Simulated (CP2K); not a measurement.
**Core excitations of aniline**

Where do the core excitations of aniline lie (C K edge), and which settings decide that?

Main program and level: CP2K 2026.2; linear-response TDDFT with core-valence separation, all-electron GAPW.

This is a report of a sequence of runs, with most program output left out.

### 1. The structure

Bond lengths: N1–C2 1.400 Å, C2–C3 1.397 Å, C3–C4 1.397 Å, C4–C5 1.393 Å, C5–C6 1.393 Å, C2–C7 1.397 Å, C6–C7 1.398 Å, N1–H8 1.015 Å, N1–H9 1.015 Å, C3–H10 1.087 Å, C4–H11 1.087 Å, C5–H12 1.087 Å, C6–H13 1.087 Å, C7–H14 1.086 Å. Angles: N1–C2–C3 120.3°, N1–C2–C7 120.3°, C3–C2–C7 118.6°, C2–N1–H8 113.6°, C2–N1–H9 113.6°, H8–N1–H9 112.3°, C2–C3–C4 120.7°, C2–C3–H10 120.2°, C4–C3–H10 119.1°, C3–C4–C5 120.0°, C3–C4–H11 119.9°, C5–C4–H11 120.1°, C4–C5–C6 119.7°, C4–C5–H12 120.1°.

### 2. Geometry

The start structure is a rough guess, built from the bonding pattern.

The input, run.inp:

```
&GLOBAL
  PROJECT mol
  RUN_TYPE GEO_OPT
  PRINT_LEVEL LOW
  PREFERRED_DIAG_LIBRARY SCALAPACK
&END GLOBAL
&MOTION
  &GEO_OPT
    OPTIMIZER BFGS
    MAX_ITER 60
    MAX_FORCE 6.0E-4
    MAX_DR 6.0E-3
    RMS_DR 3.0E-3
  &END GEO_OPT
&END MOTION
&FORCE_EVAL
  &DFT
    BASIS_SET_FILE_NAME BASIS_MOLOPT_UZH
    POTENTIAL_FILE_NAME POTENTIAL_UZH
    CHARGE 0
    &MGRID
      CUTOFF 320
      REL_CUTOFF 40
    &END MGRID
    &SCF
      EPS_SCF 1.0E-6
      MAX_SCF 60
    &END SCF
    &XC
      &XC_FUNCTIONAL PBE
      &END XC_FUNCTIONAL
    &END XC
  &END DFT
  &SUBSYS
    &CELL
      ABC 13 13 13
      PERIODIC XYZ
    &END CELL
    &TOPOLOGY
      &CENTER_COORDINATES
      &END CENTER_COORDINATES
    &END TOPOLOGY
    &COORD
      N     2.272000   -0.356900    0.317200
      C     0.914000   -0.118600    0.072700
      C     0.307000    1.047500    0.546400
      C    -1.070200    1.241500    0.410500
      C    -1.860100    0.248700   -0.164300
      C    -1.274400   -0.943000   -0.584600
      C     0.103400   -1.131500   -0.446200
      H     2.684800   -1.039400   -0.310400
      H     2.827800    0.489600    0.386100
      H     0.903600    1.818100    1.026800
      H    -1.525600    2.161300    0.767000
      H    -2.932100    0.395000   -0.265400
      H    -1.889600   -1.732800   -1.006900
      H     0.539200   -2.079600   -0.748800
    &END COORD
    &KIND N
      BASIS_SET TZV2P-MOLOPT-PBE-GTH-q5
      POTENTIAL GTH-PBE-q5
    &END KIND
    &KIND C
      BASIS_SET TZV2P-MOLOPT-PBE-GTH-q4
      POTENTIAL GTH-PBE-q4
    &END KIND
    &KIND H
      BASIS_SET TZV2P-MOLOPT-PBE-GTH-q1
      POTENTIAL GTH-PBE-q1
    &END KIND
  &END SUBSYS
&END FORCE_EVAL
```

Command:

```sh
$ OMP_NUM_THREADS=4 cp2k.psmp -i run.inp -o run.out
```

The job ended after 2.6 min (4 threads of Arm Neoverse V1, shared host; peak memory 1.3 GiB).

The optimisation converged. Bond lengths (Å): N1–C2 1.399, C2–C3 1.407, C2–C7 1.407, C3–C4 1.394, C4–C5 1.399, C5–C6 1.399, C6–C7 1.395, N–H 1.016, C–H 1.089 to 1.092.

### 3. C K edge, PBEh(45%), aug-cc-pVDZ

One atom of each bonding pattern is excited: C2 (bonded to 2 C and N), C3 (bonded to 2 C and H), counted 2 times, C4 (bonded to 2 C and H), counted 2 times and C5 (bonded to 2 C and H).

The input, run.inp:

```
&GLOBAL
  PROJECT mol
  RUN_TYPE ENERGY
  PRINT_LEVEL LOW
  PREFERRED_DIAG_LIBRARY SCALAPACK
&END GLOBAL
&FORCE_EVAL
  &DFT
    BASIS_SET_FILE_NAME EMSL_BASIS_SETS
    POTENTIAL_FILE_NAME POTENTIAL
    AUTO_BASIS RI_XAS MEDIUM
    CHARGE 0
    &MGRID
      CUTOFF 300
      REL_CUTOFF 50
      NGRIDS 5
    &END MGRID
    &QS
      METHOD GAPW
    &END QS
    &POISSON
      PERIODIC NONE
      PSOLVER WAVELET
    &END POISSON
    &SCF
      SCF_GUESS ATOMIC
      EPS_SCF 1.0E-07
      MAX_SCF 60
    &END SCF
    &XC
      &XC_FUNCTIONAL
        &HYB_GGA_XC_PBEH
          _BETA 0.45
        &END HYB_GGA_XC_PBEH
      &END XC_FUNCTIONAL
      &HF
        FRACTION 0.45
        &MEMORY
          MAX_MEMORY 6000
        &END MEMORY
      &END HF
    &END XC
    &XAS_TDP
      &DONOR_STATES
        DEFINE_EXCITED BY_INDEX
        ATOM_LIST 2 3 4 5
        STATE_TYPES 1s 1s 1s 1s
        N_SEARCH 7
        LOCALIZE
      &END DONOR_STATES
      TAMM_DANCOFF T
      N_EXCITED 30
      GRID C 150 200
      &KERNEL
        RI_REGION 3
        &XC_FUNCTIONAL
          &HYB_GGA_XC_PBEH
            _BETA 0.45
          &END HYB_GGA_XC_PBEH
        &END XC_FUNCTIONAL
        &EXACT_EXCHANGE
          FRACTION 0.45
        &END EXACT_EXCHANGE
      &END KERNEL
    &END XAS_TDP
    &LOCALIZE
    &END LOCALIZE
  &END DFT
  &SUBSYS
    &CELL
      ABC 14 14 14
      PERIODIC NONE
    &END CELL
    &TOPOLOGY
      &CENTER_COORDINATES
      &END CENTER_COORDINATES
    &END TOPOLOGY
    &COORD
      N     2.282887   -0.328891    0.292438
      C     0.908879   -0.133378    0.115348
      C     0.295179    1.054412    0.554358
      C    -1.082421    1.227761    0.426814
      C    -1.880013    0.225896   -0.136880
      C    -1.273694   -0.957951   -0.570089
      C     0.103772   -1.141071   -0.446660
      H     2.707795   -1.014043   -0.325039
      H     2.835677    0.520518    0.357508
      H     0.907376    1.841816    0.997793
      H    -1.535473    2.158382    0.770521
      H    -2.955497    0.366331   -0.236285
      H    -1.878966   -1.749844   -1.012438
      H     0.564500   -2.069940   -0.787389
    &END COORD
    &KIND N
      BASIS_SET aug-cc-pVDZ
      POTENTIAL ALL
    &END KIND
    &KIND C
      BASIS_SET aug-cc-pVDZ
      POTENTIAL ALL
    &END KIND
    &KIND H
      BASIS_SET aug-cc-pVDZ
      POTENTIAL ALL
    &END KIND
  &END SUBSYS
&END FORCE_EVAL
```

The job ended after 85 s (4 threads; peak memory 3 GiB; 4.3 min of CPU time).

224 basis functions. The leading line of an atom is its first one with 35 % of the strongest within 2.5 eV of its lowest line over the strength cut. The first lines with a strength over 0.0015, states within 0.01 eV together:

```
                             atom  energy (eV)  states  strength, one atom
         C2 (bonded to 2 C and N)       282.69       1              0.0617
                                        286.18       2              0.0031
                                        286.83       1              0.0039
                                        287.63       2              0.0036
                                        288.24       1              0.0020
                                        288.64       1              0.0083
                                        289.03       1              0.0032
C3 (bonded to 2 C and H), 2 alike       281.57       1              0.0458
                                        283.92       1              0.0108
                                        284.69       1              0.0021
                                        284.96       1              0.0018
                                        285.46       1              0.0019
                                        285.78       1              0.0021
                                        285.80       1              0.0035
C4 (bonded to 2 C and H), 2 alike       281.42       1              0.0534
                                        284.17       1              0.0104
                                        285.95       1              0.0035
                                        285.99       1              0.0030
                                        287.00       1              0.0067
                                        287.82       1              0.0019
                                        288.01       1              0.0029
         C5 (bonded to 2 C and H)       281.68       1              0.0501
                                        283.92       1              0.0093
                                        284.72       1              0.0015
                                        285.70       1              0.0026
                                        285.72       1              0.0021
                                        286.56       1              0.0044
                                        286.75       1              0.0054
```

On this uncorrected scale the thresholds (GW2X ionisation energy less its shift, from the run below) lie at C2 287.1, C3 285.8, C4 286.0 and C5 285.7 eV; lines above them are discretised continuum.

Broadened with Gaussians of full width 0.5 eV, alike atoms added (oscillator strength per eV; rows of zeros left out):

```
E (eV)    sum     C2     C3     C4
280.75  0.002  0.000  0.000  0.001
281.00  0.034  0.000  0.005  0.029
281.25  0.213  0.000  0.056  0.145
281.50  0.412  0.000  0.162  0.186
281.75  0.270  0.000  0.120  0.061
282.00  0.060  0.001  0.023  0.005
282.25  0.018  0.014  0.001  0.000
282.50  0.079  0.079  0.000  0.000
282.75  0.110  0.110  0.000  0.000
283.00  0.040  0.039  0.000  0.000
283.25  0.006  0.004  0.002  0.000
283.50  0.012  0.000  0.008  0.001
283.75  0.050  0.000  0.030  0.007
284.00  0.083  0.000  0.038  0.029
284.25  0.054  0.000  0.013  0.036
284.50  0.021  0.000  0.007  0.012
284.75  0.019  0.000  0.012  0.004
285.00  0.019  0.000  0.010  0.006
285.25  0.019  0.002  0.009  0.005
285.50  0.035  0.002  0.019  0.007
285.75  0.057  0.002  0.026  0.020
286.00  0.054  0.004  0.018  0.026
286.25  0.035  0.006  0.012  0.011
286.50  0.036  0.004  0.014  0.004
286.75  0.060  0.007  0.022  0.015
287.00  0.063  0.007  0.020  0.029
287.25  0.050  0.005  0.023  0.018
287.50  0.068  0.007  0.042  0.012
287.75  0.080  0.007  0.034  0.022
288.00  0.071  0.006  0.018  0.026
288.25  0.043  0.009  0.008  0.017
288.50  0.038  0.017  0.006  0.014
288.75  0.046  0.021  0.009  0.014
289.00  0.055  0.022  0.015  0.012
289.25  0.088  0.023  0.032  0.021
```

### 4. GW2X correction, C K edge

Changed: GW2X switched on. The orbitals of the earlier run with this functional and basis are copied in, so most of the SCF is skipped.

run.inp: that of step 3 with these lines changed.

```diff
@@ -25,3 +25,3 @@
     &SCF
-      SCF_GUESS ATOMIC
+      SCF_GUESS RESTART
       EPS_SCF 1.0E-07
@@ -64,2 +64,4 @@
       &END KERNEL
+      &GW2X
+      &END GW2X
     &END XAS_TDP
```

Elapsed: 35 s, on 4 threads; peak memory 3.3 GiB.

The closing ENERGY line (-285.755 Ha) differs from the SCF total energy (-287.329 Ha); it is printed after the GW2X step and isn't used here.

Against PBEh(45%) in aug-cc-pVDZ, the leading lines move by +5.68 eV (C2, to 288.37), +5.66 eV (C3, to 287.23), +5.76 eV (C4, to 287.18) and +5.70 eV (C5, to 287.38).

```
atom  GW2X shift (eV)  core ionisation energy (eV)  leading line (eV)  term value (eV)
  C2             5.68                       292.82             288.37             4.45
  C3             5.66                       291.47             287.23             4.24
  C4             5.76                       291.73             287.18             4.55
  C5             5.69                       291.36             287.38             3.98
```

### 5. Another functional, C K edge

Changed: functional from PBEh(45%) to PBEh(60%).

run.inp: that of step 3 with these lines changed.

```diff
@@ -32,3 +32,3 @@
         &HYB_GGA_XC_PBEH
-          _BETA 0.45
+          _BETA 0.60
         &END HYB_GGA_XC_PBEH
@@ -36,3 +36,3 @@
       &HF
-        FRACTION 0.45
+        FRACTION 0.6
         &MEMORY
@@ -57,3 +57,3 @@
           &HYB_GGA_XC_PBEH
-            _BETA 0.45
+            _BETA 0.60
           &END HYB_GGA_XC_PBEH
@@ -61,3 +61,3 @@
         &EXACT_EXCHANGE
-          FRACTION 0.45
+          FRACTION 0.6
         &END EXACT_EXCHANGE
```

Wall time 90 s (4 threads); peak memory 3.1 GiB.

Against PBEh(45%) in aug-cc-pVDZ, the leading lines move by +3.90 eV (C2, to 286.59), +4.15 eV (C3, to 285.72), +3.99 eV (C4, to 285.41) and +4.09 eV (C5, to 285.77); the strength of C2's goes from 0.0617 to 0.0712. The next line of C2 over the strength cut lies 4.05 eV higher, against 3.49.

### 6. Another basis, C K edge

Changed: basis from aug-cc-pVDZ to pc-1.

run.inp: that of step 3 with these lines changed.

```diff
@@ -94,3 +94,3 @@
     &KIND N
-      BASIS_SET aug-cc-pVDZ
+      BASIS_SET pc-1
       POTENTIAL ALL
@@ -98,3 +98,3 @@
     &KIND C
-      BASIS_SET aug-cc-pVDZ
+      BASIS_SET pc-1
       POTENTIAL ALL
@@ -102,3 +102,3 @@
     &KIND H
-      BASIS_SET aug-cc-pVDZ
+      BASIS_SET pc-1
       POTENTIAL ALL
```

Wall time 45 s (4 threads); peak memory 1.9 GiB.

Against PBEh(45%) in aug-cc-pVDZ, the leading lines move by -0.30 eV (C2, to 282.39), -0.28 eV (C3, to 281.29), -0.32 eV (C4, to 281.10) and -0.29 eV (C5, to 281.39); the strength of C2's goes from 0.0617 to 0.0670. The next line of C2 over the strength cut lies 3.97 eV higher, against 3.49.

```
                             atom  energy (eV)  states  strength, one atom
         C2 (bonded to 2 C and N)       282.39       1              0.0670
                                        286.36       1              0.0028
                                        286.85       1              0.0115
                                        288.35       1              0.0086
C3 (bonded to 2 C and H), 2 alike       281.29       1              0.0483
                                        284.36       1              0.0222
                                        286.25       1              0.0044
                                        286.88       1              0.0034
C4 (bonded to 2 C and H), 2 alike       281.10       1              0.0564
                                        284.62       1              0.0202
                                        286.24       1              0.0016
                                        287.20       1              0.0032
         C5 (bonded to 2 C and H)       281.39       1              0.0527
                                        284.40       1              0.0186
                                        286.12       1              0.0027
                                        286.50       1              0.0025
```

### 7. Scalar relativity, C K edge

Changed: relativity from none to ZORA.

run.inp: that of step 3 with these lines changed.

```diff
@@ -29,2 +29,7 @@
     &END SCF
+    &RELATIVISTIC
+      METHOD ZORA
+      ZORA_TYPE MP
+      TRANSFORMATION ATOM
+    &END RELATIVISTIC
     &XC
```

The job ended after 86 s (4 threads; peak memory 3 GiB).

Against PBEh(45%) in aug-cc-pVDZ, the leading lines move by +0.18 eV (C2, to 282.87), +0.13 eV (C3, to 281.70), +0.20 eV (C4, to 281.62) and +0.18 eV (C5, to 281.86). The next line of C2 over the strength cut lies 3.56 eV higher, against 3.49.

### 8. The C K edge level by level

```
           level  exact exchange (%)  C2 (eV)  C3 (eV)  C4 (eV)  C5 (eV)
       PBEh(45%)                  45   282.69   281.57   281.42   281.68
       PBEh(60%)                  60   286.59   285.72   285.41   285.77
PBEh(45%) + GW2X                  45   288.37   287.23   287.18   287.38
```

Leading lines.

### 9. Results

```yaml
c_1s_ionisation_energy_pbeh_45_gw2x: C2 292.82, C3 291.47, C4 291.73 and C5 291.36 eV
c_k_edge_leading_lines_pbeh_45_gw2x: C2 288.37 eV, C3 287.23 eV, C4 287.18 eV and C5 287.38 eV
```

In words: ZORA raises the C K line by 0.18 eV in this basis. At the C K edge the leading line of C2 moves from 282.7 eV (PBEh(45%)) to 286.6 eV (PBEh(60%)); with GW2X it lies at 288.4 eV (PBEh(45%)). At PBEh(45%) + GW2X the leading lines run from C4 (bonded to 2 C and H) to C2 (bonded to 2 C and N) over 1.19 eV. Lines are vertical, at one geometry, with no vibrational structure. GW2X ionisation energies and lines can be off by 1 to 2 eV either way, and a good line position may hide errors that cancel. These values hold no scalar relativity, about 0.1 eV for C 1s. Rydberg lines, and the discretised continuum above threshold, depend on the basis and the box.

[Logs are printed without paths, hosts, clocks, repeated set-up lines and the standing remarks that a program may print on its own settings, such as how far it seeks lower states.]

[Hosts, paths, dates, database ids (printed as entryN), source tags and the programs' standing remarks are cut or masked in the printed files.]
